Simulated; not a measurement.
## 1T-NiTe2 monolayer in a perpendicular field

Aim: how the 1T-NiTe2 monolayer screens a field along its normal, and what the field does to its bands. A positive field points along +c.

Calculated with an electronic-structure code; plane-wave DFT, PBE-D3(BJ), built-in PAW.

Most raw output is cut from this account.

### 1. The starting structure

The cell holds 3 atoms: 2 Te and 1 Ni. Its edges and angles: a = 3.780 Å, b = 3.780 Å, c = 36.004 Å, α = 90.0°, β = 90.0°, γ = 120.0°. Vacuum lies along c.

### 2. Relaxation

The starting cell is a guess, so the in-plane lattice and the atoms are relaxed first, with the slab cut off from its images along the normal.

The input, input.yaml:

```yaml
crystal:
  lattice:
    - [3.78, 0.0, 0.0]
    - [-1.89, 3.2735760263, 0.0]
    - [0.0, 0.0, 36.0039616611]
  atoms:
    - { symbol: Te, position: [0.6666666667, 0.3333333333, 0.4652265814] }
    - { symbol: Ni, position: [0.0, 0.0, 0.5] }
    - { symbol: Te, position: [0.3333333333, 0.6666666667, 0.5347734186] }
  periodic: [true, true, false]
kpoints:
  mp_grid: { grid: [12, 12, 1] }
hamiltonian:
  xc: pbe
  dispersion: d3bj
scf:
  occupations: { method: fermi_dirac, width: 0.05 }
  convergence: { dr2_threshold: 1.0e-09 }
relax:
  f_tol: 0.004
  max_steps: 90
  cell: {}
output:
  write_potential: true
  write_density: true
  volumetric_format: npy
```

Run with:

```console
dft run input.yaml --threads 2 --pin off --max-ram 3072MiB --backend cpu --events-out ev --progress --plain --runs-dir out
```

Run time: 3.4 min. Hardware: 2 threads of Intel Xeon at 2.50GHz (Skylake/Cascade Lake), shared host; peak memory 0.79 GiB.

This run has no spin polarisation, although Ni can carry a moment.

Step by step:

```
step  energy less that of the first step (eV)  largest force component (eV/Å)  volume (Å³)
   1                                   0.0000                          0.9849       445.52
   2                                  -0.0709                          0.4840       437.73
   3                                  -0.1082                          0.1229       433.68
   4                                  -0.1110                          0.0230       431.25
   5                                  -0.1113                          0.0107       430.29
   6                                  -0.1121                          0.0025       425.92
   7                                  -0.1129                          0.0057       418.36
   8                                  -0.1128                          0.0038       421.10
   9                                  -0.1128                          0.0005       419.85
 10*                                  -0.1119                          0.0006       419.85
```

Relaxation steps marked * repeat the geometry before them on a plane-wave basis chosen anew for their cell, so energy and pressure can jump there.

The run keeps the 12 symmetry operations that it works with, so distortions that break them were not tested.

```
cell as run  before  after  change
      a (Å)   3.780  3.669  -2.9 %
      b (Å)   3.780  3.669  -2.9 %
```

The atoms that moved most (Å, along periodic axes as changes of fractional coordinates times the final cell, across vacuum about the mean position):

```
atom     dx     dy      dz  length
 Te1  0.000  0.000  -0.183   0.183
 Te3  0.000  0.000   0.183   0.183
```

The relaxed structure:

```cif
data_structure
_symmetry_space_group_name_H-M 'P 1'
_symmetry_Int_Tables_number 1
_cell_length_a 3.6695
_cell_length_b 3.6695
_cell_length_c 36.0040
_cell_angle_alpha 90.000
_cell_angle_beta 90.000
_cell_angle_gamma 120.000
_cell_volume 419.85
loop_
_atom_site_label
_atom_site_type_symbol
_atom_site_fract_x
_atom_site_fract_y
_atom_site_fract_z
_atom_site_occupancy
Te1 Te 0.66667 0.33333 0.46015 1
Ni2 Ni 0.00000 0.00000 0.50000 1
Te3 Te 0.33333 0.66667 0.53985 1
```

This step gave:

| Quantity | Value |
| --- | --- |
| energy at zero smearing | -19801.0305 eV |

The lattice constant a goes from 3.780 to 3.669 Å.

### 3. Atoms held, field 0, start network

A sawtooth potential applies the field, turning back in the middle of the vacuum. With the dipole correction the typed value is the field outside the slab. The induced dipole is small, so the SCF threshold is tight.

The cell differs from the one that the last finished run ended in (c 36.004 → 20.869 Å).

The input, input.yaml:

```yaml
crystal:
  lattice:
    - [3.6694851591, 0.0, 0.0]
    - [-1.8347425796, 3.1778673666, 0.0]
    - [0.0, 0.0, 20.8693352554]
  atoms:
    - { symbol: Te, position: [0.6666666667, 0.3333333333, 0.431254752] }
    - { symbol: Ni, position: [0.0, 0.0, 0.5] }
    - { symbol: Te, position: [0.3333333333, 0.6666666667, 0.568745248] }
kpoints:
  mp_grid: { grid: [12, 12, 1] }
  band_path:
    path: [[0, 0, 0], [0.5, 0, 0], [0.33333333, 0.33333333, 0], [0, 0, 0]]
    npoints: 16
hamiltonian:
  xc: pbe
  dispersion: d3bj
scf:
  occupations: { method: fermi_dirac, width: 0.02585 }
  convergence: { dr2_threshold: 1.0e-10 }
efield:
  axis: 3
  dipole_correction: true
  ramp_position: 0.97
  ramp_width: 0.06
  amplitude: 0
output:
  dos: { projected: true, e_range: [-6, 5] }
  write_potential: true
  write_density: true
  volumetric_format: npy
  elf: true
```

Elapsed: 29 s, on 2 threads; peak memory 0.57 GiB.

This step gave:

* energy at zero smearing: -19801.0311 eV
* work function, upper face: 4.474 eV
* dipole along the normal: 1.41e-7 e·Å

Running mean over a fixed 2.8 Å (it still follows the layers) of the planar mean; the ramp of the sawtooth is left out. Table of electron's electrostatic potential energy less the Fermi level by z:

```
z (Å)  electron's electrostatic potential energy less the Fermi level (eV)
  3.0                                                                 4.47
  3.5                                                                 4.47
  4.0                                                                 4.47
  4.5                                                                 4.47
  5.0                                                                 4.47
  5.5                                                                 4.45
  6.0                                                                 4.37
  6.5                                                                 4.09
  7.0                                                                 3.10
  7.5                                                                 1.91
  8.0                                                                0.936
  8.5                                                               -0.816
  9.0                                                                -2.97
  9.5                                                                -4.78
 10.0                                                                -5.44
 10.5                                                                -5.63
 11.0                                                                -5.33
 11.5                                                                -4.42
 12.0                                                                -2.38
 12.5                                                               -0.301
 13.0                                                                 1.26
 13.5                                                                 2.16
 14.0                                                                 3.44
 14.5                                                                 4.21
 15.0                                                                 4.40
 15.5                                                                 4.45
 16.0                                                                 4.47
 16.5                                                                 4.47
 17.0                                                                 4.47
 17.5                                                                 4.47
```

The density of states has structure finer than the step of the table below, so its rows give means over 0.25 eV, whole bins alone (the curve runs from -6 to 1.99 eV). Peaks (eV: height): -4.810: 13.7, -3.680: 7.02, -3.380: 29.7, -3.020: 5.80, -2.170: 13.1, -1.780: 6.26, 0.700: 5.16.

Table of density of states by energy, zero at the Fermi level; means over each step:

```
energy (eV)  density of states (states/eV a cell)
      -5.75                                  1.11
      -5.50                                  1.39
      -5.25                                 0.766
      -5.00                                  1.65
      -4.75                                  5.48
      -4.50                                  2.71
      -4.25                                  1.76
      -4.00                                  1.08
      -3.75                                  3.03
      -3.50                                  7.81
      -3.25                                  3.22
      -3.00                                  2.91
      -2.75                                  3.10
      -2.50                                  4.60
      -2.25                                  6.67
      -2.00                                  5.10
      -1.75                                  4.57
      -1.50                                  3.98
      -1.25                                  2.41
      -1.00                                  2.58
      -0.75                                  1.70
      -0.50                                 0.928
      -0.25                                 0.699
       0.00                                  2.15
       0.25                                  2.50
       0.50                                  3.15
       0.75                                  2.65
       1.00                                  2.52
       1.25                                  2.11
       1.50                                  1.15
       1.75                                 0.593
```

Projected DOS per atom over height of the atomic layer and energy from the Fermi level. Layers: Te Ni Te from below.

Ten even steps from '_' (0.08 states/eV) to '@' (5.71 states/eV), each cell a mean:
```
______
______
..__..
......
......
..__..
______
..__..
......
..--..
..==..
__@@__
__++__
__::__
..**..
..--..
______
..__..
--..--
______
______
______
```
Columns: height of the atomic layer (Å) from 9 to 11.9; rows upwards: energy from the Fermi level (eV) from -5.96 to 1.96.

The electronic bands at the labelled points (eV, zero at the Fermi level):

```
  point  band 22  band 23  band 24  band 25  band 26  band 27  band 28  band 29
      Γ    -1.92    -1.17     0.78     0.78     1.91     1.91     3.72     4.13
halfway    -2.21    -1.43    -1.01    -0.49     0.17     1.58     4.26     4.71
      M    -2.21    -2.12    -1.99    -1.82     0.73     1.35     3.19     5.18
halfway    -2.54    -2.17    -1.79    -1.64     0.28     0.64     4.13     5.74
      K    -2.96    -2.24    -1.68    -1.68     0.20     0.20     4.17     6.21
halfway    -2.17    -1.52    -1.49    -0.67     0.27     0.84     4.84     4.91
      Γ    -1.92    -1.17     0.78     0.78     1.91     1.91     3.72     4.13
```

ELF in the ca plane at fractional y = 0.000, with atoms of Ni within 0.2 Å of it. It is the smooth field of the valence electrons, not physical close to the nuclei.

Ten even steps from '0' (0.00) to '9' (0.69), each cell a mean:
```
00000000000000000012323575322210000000000000
00000000000000001134542343245421000000000000
00000000000000013567775323577765310000000000
00000000000000136898777434777898631000000000
00000000000000258998776435777899742000000000
00000000000000247998777435777899742000000000
00000000000000125788876434678887421000000000
00000000000000001345663232466543100000000000
00000000000000000012332454233210000000000000
00000000000000000001223796322100000000000000
```
Columns run along c (16.0 Å, from fractional 0.08 to 0.85 of the cell), rows up along a (3.7 Å). Atoms in or near the plane, at fractional coordinates: Ni at (0.50, 0.00).

Valence density in the ca plane at fractional y = 0.000, with atoms of Ni within 0.2 Å of it. It is the smooth field of the valence electrons, not physical close to the nuclei.

Values in e/Å³, 6 rows by 16 columns, each cell a mean:
```
 0  0  0  0  0  0  0  0  9  5  0  0  0  0  0  0
 0  0  0  0  0  0  0  0  0  0  0  0  0  0  0  0
 0  0  0  0  0  0  0  0  0  0  0  0  0  0  0  0
 0  0  0  0  0  0  0  0  0  0  0  0  0  0  0  0
 0  0  0  0  0  0  0  0  1  1  0  0  0  0  0  0
 0  0  0  0  0  0  0  0 16  8  0  0  0  0  0  0
```
Columns run along c (16.0 Å, from fractional 0.08 to 0.85 of the cell), rows up along a (3.7 Å). Atoms in or near the plane, at fractional coordinates: Ni at (0.50, 0.00).

Electrostatic potential energy in the ca plane at fractional y = 0.000, with atoms of Ni within 0.2 Å of it. With pseudopotentials it is smooth inside the atoms' cores, unlike the true potential.

Ten even steps from '0' (-25 eV) to '9' (5 eV), each cell a mean:
```
99999999999999999999971000279999999999999999
99999999999999999999885101688999999999999999
99999999999999999988777767777889999999999999
99999999999999999986567888765689999999999999
99999999999999999875457898754579999999999999
99999999999999999876457888754679999999999999
99999999999999999987777888777789999999999999
99999999999999999998887424788899999999999999
99999999999999999999973000489999999999999999
99999999999999999999971000179999999999999999
```
Columns run along c (16.0 Å, from fractional 0.08 to 0.85 of the cell; values clipped at the 3rd and 97th percentile), rows up along a (3.7 Å). Atoms in or near the plane, at fractional coordinates: Ni at (0.50, 0.00).

The work function of the upper face is 4.47 eV.

### 4. Single point, field 0.1 V/Å

input.yaml: that of step 3 with these lines changed.

```diff
@@ -23,7 +23,6 @@
   dipole_correction: true
-  ramp_position: 0.97
-  ramp_width: 0.06
-  amplitude: 0
+  ramp_position: 0.9281
+  ramp_width: 0.1438
+  amplitude: 0.1
 output:
-  dos: { projected: true, e_range: [-6, 5] }
   write_potential: true
@@ -31,2 +30 @@
   volumetric_format: npy
-  elf: true
```

Wall time 30 s (2 threads); peak memory 0.52 GiB.

The dipole is 0.0372 e·Å.

### 5. Atoms held, field -0.1 V/Å

input.yaml: that of step 4 with these lines changed.

```diff
@@ -25,3 +25,3 @@
   ramp_width: 0.1438
-  amplitude: 0.1
+  amplitude: -0.1
 output:
```

Run time: 31 s. Hardware: 2 threads; peak memory 0.52 GiB.

The dipole is -0.0372 e·Å.

### 6. Response, atoms held

This step: plane-wave DFT, PBE-D3(BJ), built-in PAW; response to a field along the normal, atoms held.

The dipoles give the slope, and the difference of two potentials shows where the field is screened.

This step gave:

| Item | Value |
| --- | --- |
| equivalent conductor thickness p/(ε₀AE) | 5.779 Å |
| distance between the outer atoms | 2.869 Å |

The dipole of the cell by applied field:

```
applied field (V/Å)  dipole of the cell (e·Å)
            -0.1000                   -0.0372
             0.0000                    1.4e-7
             0.1000                    0.0372
```

Local field over the applied field, running mean. From the potentials at -0.1 and 0.1 V/Å; running mean over 2.5 Å. The local field over applied field by z:

z (Å), local field over applied field and a bar:
```
      4.5      0.995 ##############################
      5.0      0.987 ##############################
      5.5      0.968 #############################
      6.0      0.923 ############################
      6.5      0.835 #########################
      7.0      0.693 #####################
      7.5      0.522 ################
      8.0      0.349 ##########
      8.5      0.195 ######
      9.0      0.084 ##
      9.5      0.031 #
     10.0      0.010 
     10.5      0.005 
     11.0      0.014 
     11.5      0.041 #
     12.0      0.108 ###
     12.5      0.232 #######
     13.0      0.393 ############
     13.5      0.567 #################
     14.0      0.734 ######################
     14.5      0.864 ##########################
     15.0      0.938 ############################
     15.5      0.974 #############################
     16.0      0.990 ##############################
     16.5      0.996 ##############################
```

Electrons, planar mean, per unit field. Induced electron density against z:

```
z (Å)  induced electron density (e/Å³ per V/Å)
 4.06                                   9.6e-6
 4.49                                   2.3e-5
 4.93                                   5.5e-5
 5.36                                   1.2e-4
 5.80                                   2.7e-4
 6.23                                   5.8e-4
 6.67                                  0.00116
 7.10                                  0.00214
 7.54                                  0.00319
 7.97                                    0.003
 8.41                                  0.00111
 8.84                                   6.4e-4
 9.28                                   2.8e-4
 9.71                                   1.9e-4
10.14                                  -1.4e-4
10.72                                   1.4e-4
11.16                                  -1.9e-4
11.59                                  -2.8e-4
12.03                                  -6.4e-4
12.46                                 -0.00111
12.90                                   -0.003
13.33                                 -0.00319
13.77                                 -0.00214
14.20                                 -0.00116
14.64                                  -5.8e-4
15.07                                  -2.7e-4
15.51                                  -1.2e-4
15.94                                  -5.5e-5
16.38                                  -2.3e-5
16.81                                  -9.6e-6
```

By hand: between -0.1 and 0.1 V/Å the dipole changes by 0.07449 e·Å, a slope of 0.3724 e·Å²/V. A perfect conductor of thickness t has p = ε₀AEt, so t = 180.95 × 0.3724 / 11.661 = 5.78 Å (e/ε₀ = 180.95 V·Å, A in Å²).

The induced dipole is that of a conductor 5.78 Å thick.

### 7. Outcome

```yaml
gap_without_field: none
work_function_upper_face: 4.47 eV
equivalent_conductor_thickness_atoms_held: 5.78 Å
```

**Reading.** The induced dipole equals that of a perfect conductor 5.78 Å thick, while the outer atoms lie 2.87 Å apart. There is no gap over 0.03 eV, with or without the field. The main runs have no spin polarisation; a magnetic state could lie lower and would change these results. Spin-orbit coupling is left out, which matters for the bands of elements this heavy.

[Logs are printed without paths, hosts, clocks, repeated set-up lines and the standing remarks that a program may print on its own settings, such as how far it seeks lower states.]

[Hosts, paths, dates, database ids (printed as entryN), source tags and the programs' standing remarks are cut or masked in the printed files.]

[Maps of the electrostatic potential energy from the program leave out the sawtooth potential of an applied field or a dipole correction, so their vacuum need not be flat; planar profiles and work functions include it.]

[The density of states shown here was stored with 400 of the rows of the run's finer table, so its peaks can read low, often by over a quarter, or be missed, and its means over a window can be off by a tenth or more.]
